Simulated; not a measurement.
# 3-layer 2H-TaSeTe (2H stacking) in a perpendicular field

What dipole does a perpendicular field induce in the 3-layer 2H-TaSeTe (2H stacking)? A positive field points along +c.

Calculated with an electronic-structure code; plane-wave DFT, r2SCAN-D4, built-in PAW.

This is a report of a sequence of runs, with most program output left out.

## Step 1: The structure

The cell holds 9 atoms: 3 Te, 3 Ta and 3 Se. Its edges and angles: a = 3.722 Å, b = 3.722 Å, c = 66.022 Å, α = 90.0°, β = 90.0°, γ = 120.0°. Regions: layer 1: 2H-TaSeTe, 3 atoms (1 Te, 1 Ta and 1 Se); layer 2: 2H-TaSeTe, 3 atoms (1 Te, 1 Ta and 1 Se); layer 3: 2H-TaSeTe, 3 atoms (1 Te, 1 Ta and 1 Se). Vacuum lies along c.

## Step 2: Relaxing the slab

The starting cell is a guess, so the in-plane lattice and the atoms are relaxed first, with the slab cut off from its images along the normal.

Input file input.yaml:

```yaml
crystal:
  lattice:
    - [3.72226, 0.0, 0.0]
    - [-1.86113, 3.2235717195, 0.0]
    - [0.0, 0.0, 66.022325551]
  atoms:
    - { symbol: Te, position: [0.3333333333, 0.6666666667, 0.3672999974] }
    - { symbol: Ta, position: [0.0, 0.0, 0.3974656381], spin: 1.0 }
    - { symbol: Se, position: [0.3333333333, 0.6666666667, 0.4234543636] }
    - { symbol: Te, position: [0.0, 0.0, 0.4719228169] }
    - { symbol: Ta, position: [0.3333333333, 0.6666666667, 0.5020884577], spin: 1.0 }
    - { symbol: Se, position: [0.0, 0.0, 0.5280771831] }
    - { symbol: Te, position: [0.3333333333, 0.6666666667, 0.5765456364] }
    - { symbol: Ta, position: [0.0, 0.0, 0.6067112772], spin: 1.0 }
    - { symbol: Se, position: [0.3333333333, 0.6666666667, 0.6327000026] }
  periodic: [true, true, false]
magnetization:
  spin_polarized: true
kpoints:
  mp_grid: { grid: [12, 12, 1] }
hamiltonian:
  xc: r2scan
  dispersion: d4
scf:
  occupations: { method: fermi_dirac, width: 0.05 }
  convergence: { dr2_threshold: 1.0e-09 }
relax:
  f_tol: 0.004
  max_steps: 90
  cell: {}
output:
  write_potential: true
  write_density: true
  volumetric_format: npy
```

On the command line:

```bash
> dft run input.yaml --threads 4 --pin off --max-ram 12288MiB --backend cpu --events-out ev --progress --plain --runs-dir out
```

Run time: 24 min. Hardware: 4 threads of Arm Neoverse V2, shared host; peak memory 4.8 GiB; 1.5 h of CPU time.

The steps of the relaxation:

```tsv
step	energy less that of the first step (eV)	largest force component (eV/Å)	volume (Å³)
1	0.0000	1.9914	792.20
2	-1.1270	0.7479	765.48
3	-1.3044	0.1576	717.91
4	-1.3290	0.0425	733.15
5	-1.3297	0.0110	731.90
6	-1.3298	0.0020	731.86
7*	-1.3276	0.0021	731.86
```

Relaxation steps marked * repeat the geometry before them on a plane-wave basis chosen anew for their cell, so energy and pressure can jump there.

The run keeps the 6 symmetry operations that it works with, so distortions that break them were not tested.

```tsv
cell as run	before	after	change
a (Å)	3.722	3.578	-3.9 %
b (Å)	3.722	3.578	-3.9 %
```

The atoms that moved most (Å, along periodic axes as changes of fractional coordinates times the final cell, across vacuum about the mean position):

```tsv
atom	dx	dy	dz	length
Se9	0.000	0.000	-0.164	0.164
Te1	0.000	0.000	0.154	0.154
Se6	0.000	0.000	-0.125	0.125
Te4	0.000	0.000	0.110	0.110
Se3	0.000	0.000	-0.083	0.083
Te7	0.000	0.000	0.068	0.068
Ta2	0.000	0.000	0.057	0.057
Ta8	0.000	0.000	-0.028	0.028
```

Numbers from this step:

* energy at zero smearing: -67258.7332 eV
* total moment: 2.310 μB

Site moment by atom:

```tsv
atom	site moment (μB)
Te1	0.000
Ta2	0.377
Se3	0.022
Te4	-0.001
Ta5	0.383
Se6	0.021
Te7	-0.002
Ta8	0.403
Se9	0.028
```

The lattice constant a goes from 3.722 to 3.578 Å.

## Step 3: Single point, field 0

A sawtooth potential applies the field, turning back in the middle of the vacuum. With the dipole correction the typed value is the field outside the slab. The induced dipole is small, so the SCF threshold is tight.

The cell differs from the one that the last finished run ended in (c 66.022 → 35.204 Å).

Input file input.yaml:

```yaml
crystal:
  lattice:
    - [3.5776964911, 0.0, 0.0]
    - [-1.7888482455, 3.0983760483, 0.0]
    - [0.0, 0.0, 35.2042264006]
  atoms:
    - { symbol: Te, position: [0.3333333333, 0.6666666667, 0.2556511226] }
    - { symbol: Ta, position: [0.0, 0.0, 0.3094694708], spin: 0.38 }
    - { symbol: Se, position: [0.3333333333, 0.6666666667, 0.3542327384], spin: 0.02 }
    - { symbol: Te, position: [0.0, 0.0, 0.4506227496] }
    - { symbol: Ta, position: [0.3333333333, 0.6666666667, 0.5044131313], spin: 0.38 }
    - { symbol: Se, position: [0.0, 0.0, 0.5492490275], spin: 0.02 }
    - { symbol: Te, position: [0.3333333333, 0.6666666667, 0.6456264355] }
    - { symbol: Ta, position: [0.0, 0.0, 0.6994683474], spin: 0.4 }
    - { symbol: Se, position: [0.3333333333, 0.6666666667, 0.7443488774], spin: 0.03 }
magnetization:
  spin_polarized: true
kpoints:
  mp_grid: { grid: [12, 12, 1] }
  band_path:
    path: [[0, 0, 0], [0.5, 0, 0], [0.33333333, 0.33333333, 0], [0, 0, 0]]
    npoints: 16
hamiltonian:
  xc: r2scan
  dispersion: d4
scf:
  occupations: { method: fermi_dirac, width: 0.05 }
  convergence: { dr2_threshold: 1.0e-10 }
efield:
  axis: 3
  dipole_correction: true
  ramp_position: 0.97
  ramp_width: 0.06
  amplitude: 0
output:
  dos: { projected: true, e_range: [-6, 5] }
  bader: true
  write_potential: true
  write_density: true
  volumetric_format: npy
  elf: true
```

Run time: 3.5 min. Hardware: 4 threads; peak memory 3 GiB.

This step gave:

```yaml
energy_at_zero_smearing: -67258.7354 eV
work_function_upper_face: 5.280 eV
work_function_lower_face: 4.971 eV
dipole_along_the_normal: -0.01893 e·Å
step_between_the_vacuum_levels: 0.3091 eV
```

Running mean over a fixed 2.7 Å (it still follows the layers) of the planar mean; the ramp of the sawtooth is left out. Table of electron's electrostatic potential energy less the Fermi level by z:

z (Å), electron's electrostatic potential energy less the Fermi level (eV) and a bar from the least value:
```
        4       4.97 #############################
        5       4.97 #############################
        6       4.89 #############################
        7       3.64 ##########################
        8       1.47 #####################
        9      -1.87 ##############
       10      -6.16 ####
       11      -7.82 
       12      -6.21 ####
       13      -0.66 ################
       14       1.28 #####################
       15       1.00 ####################
       16      -2.49 ############
       17      -6.51 ###
       18      -7.77 
       19      -5.42 #####
       20      -0.15 ##################
       21       1.32 #####################
       22       0.61 ###################
       23      -3.15 ###########
       24      -6.85 ##
       25      -7.70 
       26      -4.54 ########
       27       0.63 ###################
       28       3.92 ###########################
       29       5.21 ##############################
       30       5.28 ##############################
       31       5.28 ##############################
```

The density of states has structure finer than the step of the table below, so its rows give means over 0.25 eV, whole bins alone (the curve runs from -6 to 1.99 eV). Peaks (eV: height): total -4.680: 12.6, -3.960: 12.8, -3.740: 10.9, -3.550: 9.22, -2.970: 12.0, -2.310: 9.90, -1.730: 16.1; up -4.730: 7.21, -3.960: 7.90, -2.970: 6.44, -2.580: 6.02, -1.860: 7.07, -1.750: 8.28, -0.460: 7.44; down -4.680: 7.38, -3.770: 6.44, -3.550: 7.12, -2.310: 8.48, -1.780: 6.30, -1.730: 8.61, -1.670: 7.41.

The density of states by energy, zero at the Fermi level; means over each step; values in states/eV a cell:

```tsv
energy (eV)	total	up	down
-5.75	3.09	2.01	1.09
-5.50	4.79	2.80	1.99
-5.25	6.54	3.62	2.92
-5.00	5.33	1.80	3.53
-4.75	8.60	4.43	4.17
-4.50	7.86	3.91	3.95
-4.25	5.12	2.82	2.30
-4.00	8.07	4.46	3.62
-3.75	8.30	3.47	4.82
-3.50	5.48	2.20	3.28
-3.25	6.27	3.43	2.84
-3.00	10.6	5.73	4.88
-2.75	8.86	4.16	4.70
-2.50	7.07	3.62	3.44
-2.25	4.57	1.48	3.09
-2.00	3.84	2.07	1.77
-1.75	12.6	6.83	5.74
-1.50	9.36	4.49	4.88
-1.25	7.94	4.25	3.70
-1.00	6.67	2.89	3.78
-0.75	3.81	2.05	1.76
-0.50	4.97	4.90	0.0721
-0.25	3.10	2.87	0.228
0.00	3.55	1.28	2.28
0.25	4.94	0.453	4.48
0.50	2.97	0.217	2.75
0.75	1.60	0.0132	1.59
1.00	0.418	0	0.418
1.25	0.136	0	0.136
1.50	0.179	0.179	6.5e-4
1.75	1.54	1.54	0
```

Projected DOS per atom over height of the atomic layer and energy from the Fermi level. Layers: Te Ta Se Te Ta Se Te Ta Se from below.

Values in states/eV, 22 rows by 9 columns, each cell a mean:
```
0.12 0.53 0.06 0.13 0.58 0.06 0.12 0.51 0.04
0.00 0.05 0.00 0.00 0.05 0.00 0.00 0.05 0.00
0.00 0.07 0.02 0.01 0.07 0.02 0.01 0.08 0.02
0.03 0.39 0.06 0.04 0.42 0.07 0.04 0.48 0.07
0.10 1.08 0.17 0.11 1.10 0.16 0.11 1.14 0.16
0.09 0.93 0.18 0.09 0.89 0.18 0.08 0.82 0.19
0.18 0.97 0.21 0.18 0.98 0.21 0.19 1.00 0.23
0.33 0.73 0.17 0.39 0.74 0.20 0.41 0.75 0.20
1.14 0.86 0.30 1.23 0.83 0.37 1.22 0.79 0.36
1.45 0.65 0.67 1.52 0.72 0.71 1.65 0.71 0.84
1.81 0.70 1.10 1.57 0.68 0.93 1.43 0.61 0.86
0.53 0.34 0.35 0.46 0.37 0.36 0.50 0.44 0.46
0.58 0.83 0.96 0.58 0.83 0.99 0.57 0.89 1.02
0.76 1.07 1.52 0.80 1.06 1.59 0.78 1.05 1.61
0.66 0.55 0.98 0.58 0.50 0.91 0.54 0.46 0.89
0.64 0.52 0.89 0.73 0.61 1.04 0.76 0.68 1.14
0.84 0.73 1.15 0.73 0.69 1.12 0.76 0.71 1.22
0.75 0.56 0.90 0.64 0.49 0.80 0.66 0.52 0.77
0.87 0.72 1.05 0.94 0.74 1.09 0.85 0.74 1.01
0.49 0.61 0.87 0.53 0.58 0.82 0.61 0.61 0.74
0.50 0.54 0.74 0.55 0.53 0.71 0.55 0.49 0.57
0.27 0.25 0.34 0.29 0.25 0.33 0.27 0.21 0.23
```
Columns: height of the atomic layer (Å) from 9 to 26.2 (not evenly spaced); rows upwards: energy from the Fermi level (eV) from -5.96 to 1.96.

Projected DOS per atom, spin up over height of the atomic layer and energy from the Fermi level. Layers: Te Ta Se Te Ta Se Te Ta Se from below.

Ten even steps from '_' (0.00 states/eV) to '@' (0.99 states/eV), each cell a mean:
```
..++__..++__..++__
__________________
__________________
__________________
__________________
__::____--____--__
..@@::..@@::..@@::
..++....++....++..
====..++==..++==..
**--::##==--##==--
@@==++%%====%%--==
::....::..__::....
::====::====::++++
--++##--++##--++##
----++--::++::::==
::::----::==--::==
====**----++====##
----==::::----::==
==--++++==++==--==
..::--..::--::----
::--==----==------
....::....::......
```
Columns: height of the atomic layer (Å) from 9 to 26.2 (not evenly spaced); rows upwards: energy from the Fermi level (eV) from -5.96 to 1.96.

Projected DOS per atom, spin down over height of the atomic layer and energy from the Fermi level. Layers: Te Ta Se Te Ta Se Te Ta Se from below.

Ten even steps from '0' (0.00 states/eV) to '9' (1.09 states/eV), each cell a mean:
```
000000000
000000000
000000000
030030040
091091091
050050040
000000000
120220220
631631631
723723824
724624523
212222223
234234234
347347347
224213213
325325436
324324224
324324323
434334435
234334323
212212212
000000000
```
Columns: height of the atomic layer (Å) from 9 to 26.2 (not evenly spaced); rows upwards: energy from the Fermi level (eV) from -5.96 to 1.96.

Deep bands are left out, so band numbers here count from the lowest band kept and differ from the log's. Electronic bands along the path, in eV, zero at the Fermi level; # counts the bands kept:

```tsv
point	up #17	up #19	up #20	up #21	down #17	down #19	down #20	down #21
Γ	-0.81	0.18	0.49	0.70	-0.56	0.88	1.16	1.38
halfway	-1.21	-0.57	-0.54	-0.51	-0.99	0.18	0.24	0.30
M	-1.00	-0.92	-0.90	-0.87	-0.90	-0.20	-0.09	-0.02
halfway	-1.81	-0.37	-0.29	-0.22	-1.73	0.38	0.47	0.55
K	-1.87	-0.02	0.05	0.12	-1.80	0.79	0.86	0.92
halfway	-1.31	-0.44	-0.43	-0.42	-1.18	0.26	0.29	0.34
Γ	-0.81	0.18	0.49	0.70	-0.56	0.88	1.16	1.38
```

Spin density in the ca plane at fractional y = 0.667, with atoms of Te and Se and Ta within 0.2 Å of it.

Values in units of 1e-2 e/Å³, 5 rows by 16 columns, each cell a mean:
```
 0.0  0.0  0.0  0.0  0.0  0.0  0.9  5.8  0.9  0.2  0.0  0.1 -0.2  0.8  2.3 -0.2
 0.0  0.0  0.0  0.0  0.0  0.0  0.8  4.0  0.6  0.2  0.1  0.0  0.0  1.2  4.0  0.5
 0.0  0.0  0.0  0.0  0.0  0.0 -0.1  0.5 -0.1  0.7  0.3  0.0  0.7  4.5  6.5  3.8
 0.0  0.0  0.0  0.0  0.0  0.1 -0.4 -0.1 -0.2  0.8  0.4  0.0  1.0  7.6  5.5  5.8
 0.0  0.0  0.0  0.0  0.0  0.0  0.5  2.3  0.3  0.4  0.2  0.0  0.3  1.8  6.0  1.3
```
Columns run along c (16.0 Å, from fractional 0.10 to 0.56 of the cell), rows up along a (3.6 Å). Atoms in or near the plane, at fractional coordinates: Te at (0.26, 0.33), Se at (0.35, 0.33), Ta at (0.50, 0.33).

Electrostatic potential energy in the ca plane at fractional y = 0.667, with atoms of Te and Se and Ta within 0.2 Å of it. With pseudopotentials it is smooth inside the atoms' cores, unlike the true potential.

Ten even steps from '0' (-17 eV) to '9' (9 eV), each cell a mean:
```
99999999999999999988887643578899999975346787
99999999999999999998887533578999999875236888
99999999999999999887777655677889999986557776
99999999999999998731136777763237999988777520
99999999999999997338823788611212899999886200
99999999999999997289971688514541699999985000
99999999999999997269962788503431799999986100
99999999999999998513314777730015899998887400
99999999999999999864467766676678999987677753
```
Columns run along c (16.0 Å, from fractional 0.06 to 0.51 of the cell; values clipped at the 3rd and 97th percentile), rows up along a (3.6 Å). Atoms in or near the plane, at fractional coordinates: Te at (0.26, 0.33), Se at (0.35, 0.33), Ta at (0.50, 0.33).

ELF in the ca plane at fractional y = 0.667, with atoms of Te and Se and Ta within 0.2 Å of it. It is the smooth field of the valence electrons, not physical close to the nuclei.

Ten even steps from '0' (0.00) to '9' (0.85), each cell a mean:
```
00000000000000001234543111123431002687667642
00000000000000000112332122112110003787666653
00000000000000124566665211246664101577667631
00000000000002579875567522588998610245666334
00000000000025899741145523687689940012342377
00000000000136899720024423673159961000121472
00000000000036899730025523675379961001221475
00000000000014799864456523688899830124554357
00000000000001357876676411368887400366677422
```
Columns run along c (16.0 Å, from fractional 0.06 to 0.51 of the cell), rows up along a (3.6 Å). Atoms in or near the plane, at fractional coordinates: Te at (0.26, 0.33), Se at (0.35, 0.33), Ta at (0.50, 0.33).

The work function of the upper face is 5.28 eV.

## Step 4: Atoms held, field 0.03 V/Å

input.yaml: that of step 3 with these lines changed.

```diff
@@ -33,6 +33,4 @@
   ramp_width: 0.06
-  amplitude: 0
+  amplitude: 0.03
 output:
-  dos: { projected: true, e_range: [-6, 5] }
-  bader: true
   write_potential: true
@@ -40,2 +38 @@
   volumetric_format: npy
-  elf: true
```

Wall time 3.2 min (4 threads); peak memory 3 GiB.

The dipole is 0.0169 e·Å, 0.0359 e·Å from its value without field.

## Step 5: Atoms held, field -0.03 V/Å

input.yaml: that of step 4 with these lines changed.

```diff
@@ -33,3 +33,3 @@
   ramp_width: 0.06
-  amplitude: 0.03
+  amplitude: -0.03
 output:
```

Run time: 3.2 min. Hardware: 4 threads; peak memory 3 GiB; 13 min of CPU time.

The dipole is -0.0548 e·Å, -0.0358 e·Å from its value without field.

## Step 6: Single point, field 0.15 V/Å

input.yaml: that of step 5 with these lines changed.

```diff
@@ -33,3 +33,3 @@
   ramp_width: 0.06
-  amplitude: -0.03
+  amplitude: 0.15
 output:
```

Run time: 3.3 min. Hardware: 4 threads; peak memory 3 GiB; 13 min of CPU time.

The dipole is 0.160 e·Å, 0.179 e·Å from its value without field.

## Step 7: Atoms held, field 0.25 V/Å

input.yaml: that of step 6 with these lines changed.

```diff
@@ -33,3 +33,3 @@
   ramp_width: 0.06
-  amplitude: 0.15
+  amplitude: 0.25
 output:
```

The job ended after 3.4 min (4 threads; peak memory 3 GiB; 13 min of CPU time).

The dipole is 0.280 e·Å, 0.299 e·Å from its value without field.

## Step 8: Atoms held, field -0.25 V/Å

input.yaml: that of step 7 with these lines changed.

```diff
@@ -33,4 +33,6 @@
   ramp_width: 0.06
-  amplitude: 0.25
+  amplitude: -0.25
 output:
+  dos: { projected: true, e_range: [-6, 5] }
+  bader: true
   write_potential: true
@@ -38 +40,2 @@
   volumetric_format: npy
+  elf: true
```

It took 4 min on 4 threads; peak memory 3 GiB; 16 min of CPU time.

The dipole is -0.318 e·Å, -0.299 e·Å from its value without field.

## Step 9: Response, atoms held

This step: plane-wave DFT, r2SCAN-D4, built-in PAW; response to a field along the normal, atoms held.

The dipoles give the slope, and the difference of two potentials shows where the field is screened.

Numbers from this step:

* equivalent conductor thickness p/(ε₀AE): 19.51 Å
* distance between the outer atoms: 17.20 Å

Dipole of the cell against applied field:

```tsv
applied field (V/Å)	dipole of the cell (e·Å)
-0.250	-0.318
-0.030	-0.0548
0.000	-0.0189
0.030	0.0169
0.150	0.160
0.250	0.280
```

(Continued in part 2 of 2.)

[Logs are printed without paths, hosts, clocks, repeated set-up lines and the standing remarks that a program may print on its own settings, such as how far it seeks lower states.]

[Hosts, paths, dates, database ids (printed as entryN), source tags and the programs' standing remarks are cut or masked in the printed files.]

[Maps of the electrostatic potential energy from the program leave out the sawtooth potential of an applied field or a dipole correction, so their vacuum need not be flat; planar profiles and work functions include it.]
